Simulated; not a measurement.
**InCl3 monolayer in a perpendicular field**

Wanted: the out-of-plane response of the InCl3 monolayer. A positive field points along +c.

Calculated with an electronic-structure code; plane-wave DFT, PBE-D4, built-in PAW, in the first sound run; inputs show where later runs differ.

### Step 1. Starting point

The cell holds 8 atoms: 6 Cl and 2 In. Cell: a = 6.052 Å, b = 6.052 Å, c = 36.559 Å, α = 90.0°, β = 90.0°, γ = 120.0°. Vacuum lies along c.

### Step 2. Relaxation

The starting cell is a guess, so the in-plane lattice and the atoms are relaxed first, with the slab cut off from its images along the normal.

The input, input.yaml:

```yaml
crystal:
  lattice:
    - [6.0515, 0.0, 0.0]
    - [-3.02575, 5.240752731, 0.0]
    - [0.0, 0.0, 36.5594840013]
  atoms:
    - { symbol: Cl, position: [0.64, 0.0, 0.4622603535] }
    - { symbol: Cl, position: [0.0, 0.64, 0.4622603535] }
    - { symbol: Cl, position: [0.36, 0.36, 0.4622603535] }
    - { symbol: In, position: [0.3333333333, 0.6666666667, 0.5] }
    - { symbol: In, position: [0.6666666667, 0.3333333333, 0.5] }
    - { symbol: Cl, position: [0.36, 0.0, 0.5377396465] }
    - { symbol: Cl, position: [0.0, 0.36, 0.5377396465] }
    - { symbol: Cl, position: [0.64, 0.64, 0.5377396465] }
  periodic: [true, true, false]
kpoints:
  mp_grid: { grid: [6, 6, 1] }
hamiltonian:
  xc: pbe
  dispersion: d4
scf:
  occupations: { method: fermi_dirac, width: 0.05 }
  convergence: { dr2_threshold: 1.0e-09 }
relax:
  f_tol: 0.004
  max_steps: 90
  cell: {}
output:
  write_potential: true
  write_density: true
  volumetric_format: npy
```

Started as:

```console
dft run input.yaml --threads 4 --pin off --max-ram 6144MiB --backend cpu --events-out ev --progress --plain --runs-dir out
```

Numbers of over 12 decimals in the logs are rounded to 6 here.

Output:

```text
Warning: relax.cell: scf.convergence.dr2_threshold = 1e-9 eV is looser than the 4.91387113866e-10 eV advised for a relaxation that steers and ends on the stress (1e-10 eV for each atom of the cell: 8, times the square of relax.cell.stress_2d_tol = 0.05 N/m over 12.8 Å (the atoms' height at the walk's start and 5 Å past either face), 3.919e-2 GPa, over a crystal's default 0.05). What an SCF threshold leaves in a stress goes as its square root, and in the free energy as the threshold itself, and one threshold admits the most on a small cell: [figures from the program's tests cut] Set scf.convergence.dr2_threshold to 4.91387113866e-10 eV or tighter. [rest of the remark cut]
Engine: dft, x86_64-unknown-linux-gnu
Pseudopotentials: kind: paw
Pseudopotential: Cl, paw, valence charge 7, recommended cutoff 420 eV (normal), Cl.paw
Pseudopotential: In, paw, valence charge 13, recommended cutoff 420 eV (normal), In.paw
Functional definition: PBE
  parameter kappa = 0.804
  parameter beta = 0.066725
  exchange = pbe_x(kappa = kappa, mu = beta*pi^2/3)
  correlation = pbe_c(beta = beta)
Crystal: 8 atoms, lattice volume = 1159.463 Å³
Basis set: ecut = 420 eV, 22605 PW (Γ), exchange–correlation on 90×90×500 points (8 copies of the dense FFT grid, shifted against one another)
Bands: 42, of which v1, the nominal top of the filled ones, is band 34 counted from 1 (33 counted from 0)
Symmetry: 12 space group operations
Space group: P-31m (ITA 162), of the structure as read, at distance tolerance 1.1e-4 Å
k-points: 7 of 36
Non-local potential: Cl, projectors of the file, l = 0: 2, l = 1: 2, l = 2: 2
Non-local potential: In, projectors of the file, l = 0: 2, l = 1: 2, l = 2: 2, l = 3: 2
PAW form: soft (Blöchl's): semilocal exchange-correlation on the pseudo side does not see the compensation charge
PAW one-centre angular grid: Cl, 110 points (default); XC on 64 Gauss nodes
PAW one-centre angular grid: In, 590 points (default); XC on 64 Gauss nodes
Initial density: superposition of atomic densities (neutral atoms: chi_scale 0, normalization atom), corrected by the library's trained network
Initial wavefunctions: pseudopotential atomic-orbital guess
Functional: x = pbe(κ = 0.804, μ = 0.219515), c = pbe(β = 0.066725)
SCF iter   1: F=—  HF=-17681.201922 eV  |F-HF|=—  |Δ(HF+E_count)|=         —  Δρ=4.15e-4  dr2=2.70e-3  ethr=1.77e-3  ⟨swp⟩=14.4  Hψ=2166  notcnv=0  defer=7
preconditioner: auto → Resta (q_TF=auto, 1.701 Å⁻¹)  ε∞=1.4  [insulator: Δε(μ)=5.213 eV  Ē_g=14.507 eV  σ=0.050 eV  W_gap=1.00  n_scr=108 (ndim 8)  ℏωp=9.0 eV  f_vac=0.818  D(μ)=0.00/eV (n_scr^D=0)  ε∞_Penn≈1.4  vacuum switching on, ρ_ref=1.5e-2 e/Å³]
SCF iter   2: F=—  HF=-17681.198787 eV  |F-HF|=—  |Δ(HF+E_count)|=   3.14e-3  Δρ=2.32e-4  dr2=5.84e-4  ethr=3.98e-6  ⟨swp⟩=3.6  Hψ=792  notcnv=0  defer=16
SCF iter   3: F=—  HF=-17681.198800 eV  |F-HF|=—  |Δ(HF+E_count)|=   1.27e-5  Δρ=8.86e-5  dr2=8.31e-5  ethr=8.59e-7  ⟨swp⟩=3.0  Hψ=667  notcnv=0  defer=16
SCF iter   4: F=—  HF=-17681.198994 eV  |F-HF|=—  |Δ(HF+E_count)|=   1.94e-4  Δρ=1.51e-5  dr2=3.40e-6  ethr=1.22e-7  ⟨swp⟩=2.9  Hψ=498  notcnv=0  defer=16
SCF iter   5: F=—  HF=-17681.198992 eV  |F-HF|=—  |Δ(HF+E_count)|=   1.25e-6  Δρ=4.36e-6  dr2=1.57e-7  ethr=5.00e-9  ⟨swp⟩=3.1  Hψ=684  notcnv=0  defer=16
SCF iter   6: F=—  HF=-17681.198993 eV  |F-HF|=—  |Δ(HF+E_count)|=   9.39e-7  Δρ=1.13e-6  dr2=2.08e-8  ethr=2.31e-10  ⟨swp⟩=3.1  Hψ=647  notcnv=0  defer=16
SCF iter   7: F=-17681.198993 eV  HF=-17681.198993 eV  |F-HF|=4.56e-9  |Δ(HF+E_count)|=   1.64e-8  Δρ=2.41e-7  dr2=9.43e-10  ethr=1.47e-12  ⟨swp⟩=9.3  Hψ=2612  notcnv=0
SCF 1 converged in 7 iterations: F = -17681.198993 eV  dr2 = 9.43e-10
  greatest PAW one-centre occupation: 0.988 electrons in one spin orbital (limit 2), on the In atom at site 4 (counted from 0), in its partial waves of l = 2
relax step   1: F+E_penalty+E_count = -17681.19899342 eV  Δ(F+E_penalty+E_count) = +0.000e0 eV  max|allowed force component| = 1.955e0 eV/Å  Δτ_max = 0.0000 Å  P = +9.164 N/m  Ω = 1159.463 Å³  fix = [c, alpha, beta]  reactions: c +0.000 N/m  (7 SCF iters, accepted)
Crystal: 8 atoms, lattice volume = 1227.798 Å³
Basis set: ecut = 420 eV, 24075 PW (Γ), exchange–correlation on 90×90×500 points (8 copies of the dense FFT grid, shifted against one another)
Initial density: handed on by an earlier stage of this run
Initial wavefunctions: those handed on with the density
iter 1 solved again at ethr=5.63e-4 eV; its pass at ethr=3.10e-3 eV (dr2=3.83e-1 eV) is discarded
SCF iter   1: F=—  HF=-17682.824461 eV  |F-HF|=—  |Δ(HF+E_count)|=         —  Δρ=4.11e-3  dr2=3.83e-1  ethr=5.63e-4  ⟨swp⟩=2.6  Hψ=2019  notcnv=0
preconditioner: auto → Resta (q_TF=auto, 1.684 Å⁻¹)  ε∞=1.4  [insulator: Δε(μ)=3.922 eV  Ē_g=13.587 eV  σ=0.050 eV  W_gap=1.00  n_scr=108 (ndim 8)  ℏωp=8.7 eV  f_vac=0.813  D(μ)=0.00/eV (n_scr^D=0)  ε∞_Penn≈1.4  vacuum switching on, ρ_ref=1.3e-2 e/Å³]
SCF iter   2: F=—  HF=-17682.730771 eV  |F-HF|=—  |Δ(HF+E_count)|=   9.37e-2  Δρ=1.73e-3  dr2=4.05e-2  ethr=5.63e-4  ⟨swp⟩=4.7  Hψ=692  notcnv=0  defer=4
SCF iter   3: F=—  HF=-17682.722635 eV  |F-HF|=—  |Δ(HF+E_count)|=   8.14e-3  Δρ=8.44e-4  dr2=5.09e-3  ethr=5.96e-5  ⟨swp⟩=2.7  Hψ=632  notcnv=0  defer=11
SCF iter   4: F=—  HF=-17682.723239 eV  |F-HF|=—  |Δ(HF+E_count)|=   6.04e-4  Δρ=2.61e-4  dr2=5.47e-4  ethr=7.49e-6  ⟨swp⟩=2.0  Hψ=461  notcnv=0  defer=11
SCF iter   5: F=—  HF=-17682.723390 eV  |F-HF|=—  |Δ(HF+E_count)|=   1.51e-4  Δρ=4.90e-5  dr2=1.58e-5  ethr=8.04e-7  ⟨swp⟩=2.4  Hψ=540  notcnv=0  defer=11
SCF iter   6: F=—  HF=-17682.723375 eV  |F-HF|=—  |Δ(HF+E_count)|=   1.49e-5  Δρ=6.37e-6  dr2=5.68e-7  ethr=2.33e-8  ⟨swp⟩=2.9  Hψ=607  notcnv=0  defer=11
SCF iter   7: F=—  HF=-17682.723351 eV  |F-HF|=—  |Δ(HF+E_count)|=   2.36e-5  Δρ=1.41e-6  dr2=1.85e-8  ethr=8.35e-10  ⟨swp⟩=3.0  Hψ=611  notcnv=0  defer=11
SCF iter   8: F=—  HF=-17682.723351 eV  |F-HF|=—  |Δ(HF+E_count)|=   2.50e-8  Δρ=4.10e-7  dr2=2.62e-9  ethr=2.72e-11  ⟨swp⟩=2.7  Hψ=572  notcnv=0  defer=11
SCF iter   9: F=-17682.723351 eV  HF=-17682.723351 eV  |F-HF|=1.96e-10  |Δ(HF+E_count)|=  2.62e-10  Δρ=9.32e-8  dr2=8.37e-11  ethr=1.47e-12  ⟨swp⟩=10.4  Hψ=2256  notcnv=0
SCF 2 converged in 9 iterations: F = -17682.723351 eV  dr2 = 8.37e-11
  greatest PAW one-centre occupation: 0.987 electrons in one spin orbital (limit 2), on the In atom at site 4 (counted from 0), in its partial waves of l = 2
[...]
SCF iter   4: F=—  HF=-17682.816754 eV  |F-HF|=—  |Δ(HF+E_count)|=   7.19e-5  Δρ=5.10e-5  dr2=2.12e-5  ethr=1.08e-6  ⟨swp⟩=3.1  Hψ=641  notcnv=0
SCF iter   5: F=—  HF=-17682.816761 eV  |F-HF|=—  |Δ(HF+E_count)|=   7.05e-6  Δρ=1.18e-5  dr2=1.11e-6  ethr=3.11e-8  ⟨swp⟩=3.0  Hψ=648  notcnv=0
SCF iter   6: F=—  HF=-17682.816742 eV  |F-HF|=—  |Δ(HF+E_count)|=   1.85e-5  Δρ=1.58e-6  dr2=2.63e-8  ethr=1.64e-9  ⟨swp⟩=2.4  Hψ=545  notcnv=0
SCF iter   7: F=—  HF=-17682.816742 eV  |F-HF|=—  |Δ(HF+E_count)|=   5.64e-9  Δρ=5.20e-7  dr2=2.06e-9  ethr=3.87e-11  ⟨swp⟩=3.1  Hψ=657  notcnv=0
SCF iter   8: F=-17682.816742 eV  HF=-17682.816742 eV  |F-HF|=1.46e-10  |Δ(HF+E_count)|=   2.59e-9  Δρ=8.92e-8  dr2=1.31e-10  ethr=1.47e-12  ⟨swp⟩=9.4  Hψ=2109  notcnv=0
SCF 3 converged in 8 iterations: F = -17682.816742 eV  dr2 = 1.31e-10
relax step   3: F+E_penalty+E_count = -17682.81674244 eV  Δ(F+E_penalty+E_count) = -9.339e-2 eV  max|allowed force component| = 6.729e-2 eV/Å  Δτ_max = 0.0578 Å  P = +0.298 N/m  Ω = 1283.144 Å³  energy of the carried Pulay correction = -4.358e-3 eV  fix = [c, alpha, beta]  reactions: c +0.000 N/m  (8 SCF iters, accepted)
[...]
relax step   4: F+E_penalty+E_count = -17682.83542744 eV  Δ(F+E_penalty+E_count) = -1.869e-2 eV  max|allowed force component| = 2.978e-2 eV/Å  Δτ_max = 0.0504 Å  P = +0.142 N/m  Ω = 1314.734 Å³  energy of the carried Pulay correction = -5.401e-3 eV  fix = [c, alpha, beta]  reactions: c +0.000 N/m  (8 SCF iters, accepted)
[...]
relax step   5: F+E_penalty+E_count = -17682.83599014 eV  Δ(F+E_penalty+E_count) = -5.627e-4 eV  max|allowed force component| = 4.332e-3 eV/Å  Δτ_max = 0.0040 Å  P = -0.014 N/m  Ω = 1320.580 Å³  energy of the carried Pulay correction = -5.592e-3 eV  fix = [c, alpha, beta]  reactions: c -0.000 N/m  (6 SCF iters, accepted)
[...]
relax step   6: F+E_penalty+E_count = -17682.83600190 eV  Δ(F+E_penalty+E_count) = -1.176e-5 eV  max|allowed force component| = 7.904e-5 eV/Å  Δτ_max = 0.0012 Å  P = +0.001 N/m  Ω = 1320.704 Å³  energy of the carried Pulay correction = -5.596e-3 eV  fix = [c, alpha, beta]  reactions: c +0.000 N/m  (5 SCF iters, accepted)
Initial wavefunctions: pseudopotential atomic-orbital guess (no wavefunctions were taken with the density)
iter 1 solved again at ethr=2.38e-7 eV; its pass at ethr=3.10e-3 eV (dr2=1.62e-4 eV) is discarded
SCF iter   1: F=—  HF=-17682.840293 eV  |F-HF|=—  |Δ(HF+E_count)|=         —  Δρ=6.22e-5  dr2=8.09e-6  ethr=2.38e-7  ⟨swp⟩=5.0  Hψ=3072  notcnv=0
preconditioner: auto → Resta (q_TF=auto, 1.664 Å⁻¹)  ε∞=1.4  [insulator: Δε(μ)=3.867 eV  Ē_g=13.665 eV  σ=0.050 eV  W_gap=1.00  n_scr=108 (ndim 8)  ℏωp=8.4 eV  f_vac=0.817  D(μ)=0.00/eV (n_scr^D=0)  ε∞_Penn≈1.4  vacuum switching on, ρ_ref=1.4e-2 e/Å³]
SCF iter   2: F=—  HF=-17682.840624 eV  |F-HF|=—  |Δ(HF+E_count)|=   3.30e-4  Δρ=2.89e-5  dr2=1.64e-6  ethr=1.19e-8  ⟨swp⟩=2.0  Hψ=519  notcnv=0
SCF iter   3: F=—  HF=-17682.840553 eV  |F-HF|=—  |Δ(HF+E_count)|=   7.09e-5  Δρ=6.63e-6  dr2=1.74e-7  ethr=2.41e-9  ⟨swp⟩=3.0  Hψ=635  notcnv=0
SCF iter   4: F=—  HF=-17682.840569 eV  |F-HF|=—  |Δ(HF+E_count)|=   1.59e-5  Δρ=1.51e-6  dr2=3.65e-8  ethr=2.56e-10  ⟨swp⟩=2.3  Hψ=567  notcnv=0
SCF iter   5: F=-17682.840569 eV  HF=-17682.840569 eV  |F-HF|=1.84e-8  |Δ(HF+E_count)|=   7.84e-7  Δρ=3.41e-7  dr2=7.58e-10  ethr=1.47e-12  ⟨swp⟩=29.6  Hψ=3060  notcnv=0
SCF 7 converged in 5 iterations: F = -17682.840569 eV  dr2 = 7.58e-10
relax step   7: F+E_penalty+E_count = -17682.84056940 eV  Δ(F+E_penalty+E_count) = -4.568e-3 eV  max|allowed force component| = 7.409e-4 eV/Å  Δτ_max = 0.0000 Å  P = -0.001 N/m  Ω = 1320.704 Å³  fix = [c, alpha, beta]  reactions: c -0.000 N/m  stress off target by 1.46e-3 N/m on what of the cell is left free  SCF on the basis re-selected at this cell (its energy is not comparable with the rows above)  (5 SCF iters)
basis re-selected at this cell: Δ(F+E_penalty+E_count) = -4.568e-3 eV, ΔP = -0.002 N/m vs the last step (what re-selecting the basis moved, of the pressure what is left beyond the Pulay correction that the steps carried, after the strain that the cell walked since its last selection, with what the two solves' SCF thresholds leave and, on support functions, any second-order correction that the steps lacked; it is no m [...]
WARN: The output density's exchange-correlation potential varies sharply where the density is thin. Do not read a vacuum level from v_tot or v_xc, or from such a field of the output density. On a cell that repeats whose density bears no net charge and no dipole along the vacuum's axis use v_es (v_loc + v_h of the components); under efield.dipole_correction with no amplitude use v_es + v_field, which holds any externa [...]
SCF converged after 5 iterations
Free energy (F): -17682.840569 eV
Harris-Foulkes:  -17682.840569 eV  (|F-HF|=1.84e-8)
Internal energy: -17682.840569 eV  (E = F + TS)
E sigma→0 (E₀):  -17682.840569 eV
Fermi energy:    -6.152324 eV
--- Per-component energies (eV) ---
  E_band       = -1010.158927
  E_kinetic    = 1451.237219
  E_local      = -93595.158807  (includes V_loc(G=0)·N_el)
  E_nonlocal   = 911.492378
  E_hartree    = 45874.088414
  E_xc         = -1067.839445
  E_vxc        = -924.049958  (∫ρ·V_xc dr)
  E_paw        = -12274.752827  (= ΣΔE_a)
  E_vpaw       = -601.859841  (= ΣTr[D̂ρ^β])
  E_aug_tail   = 0.000595  (compensation charges beyond the density's cutoff)
  E_ewald      = 41019.370513
  E_disp       = -1.278609  (pairwise vdW)
  E_smearing   = -0.000000  (= −TS)
  E_closure    = -0.000000  (closes the sum)
  Σ components = -17682.840569   (vs F -17682.840569, Δ=0.00e0)
--- Forces (eV/Å), atoms counted from 1 ---
  atom   1  Cl    -0.00037684    -0.00000000     0.00074089
  atom   2  Cl     0.00018842    -0.00032635     0.00074089
  atom   3  Cl     0.00018842     0.00032635     0.00074089
  atom   4  In     0.00000000    -0.00000000    -0.00000000
  atom   5  In    -0.00000000     0.00000000     0.00000000
  atom   6  Cl     0.00037684     0.00000000    -0.00074089
  atom   7  Cl    -0.00018842     0.00032635    -0.00074089
  atom   8  Cl    -0.00018842    -0.00032635    -0.00074089
  max |Σ_I F_I| component: 1.04e-17 eV/Å
--- 2D stress c σ (N/m, compression-positive) ---
       -0.001460       0.000000      -0.000000
       -0.000000      -0.001460       0.000000
       -0.000000       0.000000      -0.000000
  P = ½ c Tr σ = -0.0015 N/m
--- Band table (eV; the first three rows and the last of 7) ---
  k-point 0: bands = [... 30 lower, -8.2814, -8.2814, -8.1758, -8.1758, -4.3004, -3.8446, -1.5611 (-1.5611°), -0.3669 (-0.3673°), ... 4 higher]
  k-point 1: bands = [... 30 lower, -8.4586, -8.3625, -8.2076, -8.1832, -4.1558, -3.8597, -1.3031 (-1.3031°), -0.5157 (-0.5158°), ... 4 higher]
  k-point 2: bands = [... 30 lower, -8.3867, -8.2844, -8.2731, -8.2698, -3.9881, -3.8662, -0.8583 (-0.8583°), -0.6017 (-0.6017°), ... 4 higher]
  k-point 6: bands = [... 30 lower, -8.4950, -8.2750, -8.1758, -8.1758, -3.9470, -3.9470, -0.9853, -0.9853, ... 4 higher]
  ° read free of the cell's end (the report's vacuum.weakly_bound_levels)
--- Relaxed structure (6 steps of the walk, 6 accepted, 1 SCFs on fresh bases) ---
  F+E_penalty+E_count = -17682.84056940 eV   max|allowed force component| = 7.409e-4 eV/Å   (the final SCF, on the basis selected at the relaxed cell)
  cell:  # Å, volume = 1320.7040 Å³
    - [6.458585, 0.0, 0]
    - [-3.229293, 5.593299, 0]
    - [0, 0, 36.5594840013]
  atoms:
    - { symbol: Cl, position: [0.647122, -1.1998987403504418e-18, 0.460151] }
    - { symbol: Cl, position: [0, 0.647122, 0.460151] }
    - { symbol: Cl, position: [0.352878, 0.352878, 0.460151] }
    - { symbol: In, position: [0.333333, 0.666667, 0.5] }
    - { symbol: In, position: [0.666667, 0.333333, 0.5] }
    - { symbol: Cl, position: [0.352878, -1.19989874035043e-18, 0.539849] }
    - { symbol: Cl, position: [-5.551115123125783e-17, 0.352878, 0.539849] }
    - { symbol: Cl, position: [0.647122, 0.647122, 0.539849] }
```

Wall time 24 s (4 threads of Intel Xeon 6975P-C (Granite Rapids), shared host); peak memory 2.2 GiB.

Step by step:

```csv
step,energy less that of the first step (eV),largest force component (eV/Å),volume (Å³)
1,0.0000,1.9553,1159.46
2,-1.5244,0.1884,1227.80
3,-1.6177,0.0673,1283.14
4,-1.6364,0.0298,1314.73
5,-1.6370,0.0043,1320.58
6,-1.6370,0.0001,1320.70
7*,-1.6416,0.0007,1320.70
```

Relaxation steps marked * repeat the geometry before them on a plane-wave basis chosen anew for their cell, so energy and pressure can jump there.

The run keeps the 12 symmetry operations that it works with, so distortions that break them were not tested.

```
cell as run  before  after  change
      a (Å)   6.052  6.459  +6.7 %
      b (Å)   6.052  6.459  +6.7 %
```

The atoms that moved most (Å, along periodic axes as changes of fractional coordinates times the final cell, across vacuum about the mean position):

```csv
atom,dx,dy,dz,length
Cl3,-0.023,-0.040,-0.077,0.090
Cl1,0.046,0.000,-0.077,0.090
Cl2,-0.023,0.040,-0.077,0.090
Cl7,0.023,-0.040,0.077,0.090
Cl6,-0.046,0.000,0.077,0.090
Cl8,0.023,0.040,0.077,0.090
```

Numbers from this step:

```
gap on the k-mesh : 3.867 eV
```

The lattice constant a goes from 6.052 to 6.459 Å.

(Continued in part 2 of 4.)

[Logs are printed without paths, hosts, clocks, repeated set-up lines and the standing remarks that a program may print on its own settings, such as how far it seeks lower states.]

[Hosts, paths, dates, database ids (printed as entryN), source tags and the programs' standing remarks are cut or masked in the printed files.]

[Maps of the electrostatic potential energy from the program leave out the sawtooth potential of an applied field or a dipole correction, so their vacuum need not be flat; planar profiles and work functions include it.]
